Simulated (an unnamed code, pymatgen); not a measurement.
## What cell gives these lines?

Radiation: Cu Kα (mean) X-rays, λ = 1.54184 Å. One phase. Its formula is Sr3Al.

The pattern is calculated, not measured: kinematic powder X-ray diffraction, neutral independent atoms without anomalous dispersion, Lorentz-polarisation factor of an unpolarised beam without monochromator (pymatgen; isotropic B of 0.37 Å² (Sr) and 0.47 Å² (Al)). Listed are all lines between 0° and 90°.

```
2θ (°)   d (Å)      I
18.031  4.9196    9.5
20.850  4.2605    5.1
29.653  3.0126  100.0
34.923  2.5692    5.7
36.529  2.4598    1.7
42.433  2.1303   18.1
46.452  1.9549    2.5
47.733  1.9054    2.3
52.620  1.7393   37.5
56.083  1.6399    1.8
61.567  1.5063   11.4
64.721  1.4403    1.8
65.754  1.4202    1.0
69.808  1.3473   15.4
72.779  1.2994    0.6
73.758  1.2846    0.6
77.631  1.2299    3.7
80.497  1.1932    0.9
81.447  1.1817    0.5
85.225  1.1387   17.6
88.044  1.1093    1.1
```

**Task.** Index the lines, give the cell and say what the absences tell of the space group.

Take 1/d² = (2 sin θ/λ)² for each line. The values are whole multiples N of one number, 0.013773 Å⁻², so the metric is cubic with N = h² + k² + l².

| 2θ (°) | 1/d² (Å⁻²) | N | hkl | a = d√N (Å) |
| --- | --- | --- | --- | --- |
| 18.031 | 0.04132 | 3 | 111 | 8.5211 |
| 20.850 | 0.05509 | 4 | 200 | 8.5209 |
| 29.653 | 0.11018 | 8 | 220 | 8.5211 |
| 34.923 | 0.15150 | 11 | 311 | 8.5210 |
| 36.529 | 0.16527 | 12 | 222 | 8.5211 |
| 42.433 | 0.22036 | 16 | 400 | 8.5210 |
| 46.452 | 0.26168 | 19 | 331 | 8.5211 |
| 47.733 | 0.27545 | 20 | 420 | 8.5210 |
| 52.620 | 0.33055 | 24 | 422 | 8.5210 |
| 56.083 | 0.37186 | 27 | 511, 333 | 8.5210 |
| 61.567 | 0.44073 | 32 | 440 | 8.5209 |
| 64.721 | 0.48204 | 35 | 531 | 8.5210 |
| 65.754 | 0.49582 | 36 | 442, 600 | 8.5210 |
| 69.808 | 0.55091 | 40 | 620 | 8.5210 |
| 72.779 | 0.59223 | 43 | 533 | 8.5210 |
| 73.758 | 0.60599 | 44 | 622 | 8.5210 |
| 77.631 | 0.66109 | 48 | 444 | 8.5210 |
| 80.497 | 0.70240 | 51 | 551, 711 | 8.5210 |
| 81.447 | 0.71618 | 52 | 640 | 8.5210 |
| 85.225 | 0.77127 | 56 | 642 | 8.5210 |
| 88.044 | 0.81259 | 59 | 731, 553 | 8.5210 |

Cell: a = 8.5210 Å; volume 618.7 Å³.

All indices obey h, k, l all odd or all even, so the lattice is face-centred (F). The space group sets no further condition on zones or rows. Absences alone leave F23, Fm-3, F432, F-43m and Fm-3m; intensities must choose among them.

In the model, 4 formula units of Sr3Al fill the cell, 38.7 Å³ a site, density 3.11 g/cm³.

Structure used (Sr₃Al, Fm-3m (no. 225)):

```
site  atom    x    y    z
  8c    Sr  1/4  1/4  3/4
  4b    Sr  1/2    0    0
  4a    Al    0    0    0
```

The structure is made up (other elements in a known structure type) and was relaxed with DFT (PBE) in that symmetry; it need not be stable.

Measured cost of the runs behind these results (Sr3Al), all on 4 threads of Arm Neoverse V2, shared host:

| program | run | level | atoms | k-mesh | cutoff | wall time |
| --- | --- | --- | --- | --- | --- | --- |
| pymatgen | X-ray powder pattern | – | – | – | – | 1.5 s |
| unnamed code | cell relaxation | PBE | 4 | 6×6×6 | 420 eV | 1.3 s |

[Logs are printed without paths, hosts, clocks, repeated set-up lines and the standing remarks that a program may print on its own settings, such as how far it seeks lower states.]

[A formula made up here can match a known compound.]
